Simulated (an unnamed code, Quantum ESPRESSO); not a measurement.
# Are band offsets transitive? AlP, CuCl and GaP

Method. Quantum ESPRESSO 7.5, LDA with GBRV files. Each pair is a 5 + 5 layer (110) superlattice with atoms on ideal cubic sites at the pair's mean lattice constant; bulk valence tops are placed on the mean potential of each half. An offset X/Y is the valence top of Y less that of X.

| interface | a (Å) | valence offset (eV) |
| --- | --- | --- |
| AlP/CuCl | 5.356 | −0.048 |
| CuCl/GaP | 5.356 | +0.321 |

**Question.** What is the offset AlP/GaP, computed at a = 5.4 Å?

**Worked estimate.** If offsets were properties of the bulk crystals alone, they would add: −0.048 + (+0.321) = +0.273 eV.

**Check.** +0.527 eV; the sum misses by −0.254 eV. The rule fails by more than 0.15 eV here. The three lattice constants differ by up to 0.8 %, so strain shifts of the valence tops enter the miss along with interface dipoles.

**Limits.** No interface relaxation, no spin-orbit coupling, thickness untested.

Measured cost of this study's runs, whether or not they are used above (LDA), on shared hosts:

| program | run | formula | atoms | k-mesh | cutoff | hardware | runs | wall time |
| --- | --- | --- | --- | --- | --- | --- | --- | --- |
| Quantum ESPRESSO's pw.x | SCF | various | 4 to 20 | 6×8×1 to 6×8×8 | 40 Ry | 4 MPI ranks of Arm Neoverse V1 | 9 | 7.4 s to 14 min each |
| Quantum ESPRESSO's pw.x | bands at fixed density | AlP; CuCl; GaP | 4 | – | 40 Ry | 4 MPI ranks of Arm Neoverse V1 | 6 | 15 to 28 s each |
| Quantum ESPRESSO's average.x | – | various | 4 to 20 | – | – | 1 thread of Arm Neoverse V1 | 9 | 0.47 to 0.55 s each |

Each time is that of one step. Some steps read the files of earlier runs, which need not all be listed here.
